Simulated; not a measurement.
## 1T-CaCl2 bilayer, AB: dipole of the cell against applied field, fitted and tested on a withheld row

System: 1T-CaCl2 bilayer, AB, 4 Cl and 2 Ca in the cell. Cell as run: a = 4.094, b = 4.094, c = 26.518 Å, angles 90.0, 90.0, 120.0°, 6 atoms. From the study “1T-CaCl2 bilayer (AB) in a perpendicular field”.

Method: plane-wave DFT, r2SCAN-D4, built-in PAW; response to a field along the normal, atoms held. The program's warnings: xc potential rough in thin density. Semilocal functionals give gaps that are too small, and excitons are not included.

Results; the value marked ? is withheld:

```csv
applied field (V/Å),dipole of the cell (e·Å)
-0.3,-0.1671
-0.1,?
0,0.0000
0.1,0.0557
0.5,0.2787
```

Choose a law, fit it, and give the withheld dipole of the cell (applied field = -0.1 V/Å).

**Law.** In a weak field the induced dipole is proportional to the field, so the points should lie on a straight line whose intercept is the permanent dipole. In symbols, p = c0 + c1 F, with dipole of the cell in e·Å.

**Fit.** Least squares on 4 rows: the means are 0.075 for F and 0.041825 for the value; the sums about the means are Sxx = 0.3275 and Sxy = 0.182502. So c1 = Sxy/Sxx = 0.55726 and c0 = 0.041825 − c1 × 0.075 = 3.0534e-5.

```csv
applied field (V/Å),computed,fit,computed − fit
-0.3,-0.1671,-0.16715,0.00005
0,0.0000,0.00003,-0.00003
0.1,0.0557,0.05576,-0.00006
0.5,0.2787,0.27866,0.00004
```

The slope, 0.557 e Å²/V, is the response of the cell; times 14.40 eV Å it is a polarisability volume α of 8.02 Å³. Over the cell's area of 14.52 Å², 4πα/A = 6.95 Å, which in a slab model is d (1 − 1/ε).

**Prediction.** At applied field = -0.1 V/Å the law predicts -0.05570 e·Å. The computed value is -0.0557 e·Å, within one unit of its last digit of the prediction. The row lies between fitted rows, so this is an interpolation. The miss is of the size of the rounding of the printed values.

Wall times in the study that this comes from, which may hold more runs than are used here (r2SCAN-D4, CaCl2, 6 atoms, k-mesh 12×12×1, cutoff 500 eV), all on 4 threads of Intel Xeon Platinum 8488C (Sapphire Rapids), shared host:

| run | runs | wall time |
| --- | --- | --- |
| SCF, bands and DOS | 2 | 22 to 24 s each |
| SCF and bands | 3 | 16 to 17 s each |

[Logs are printed without paths, hosts, clocks, repeated set-up lines and the standing remarks that a program may print on its own settings, such as how far it seeks lower states.]

[Hosts, paths, dates, database ids (printed as entryN), source tags and the programs' standing remarks are cut or masked in the printed files.]

[Maps of the electrostatic potential energy from the program leave out the sawtooth potential of an applied field or a dipole correction, so their vacuum need not be flat; planar profiles and work functions include it.]
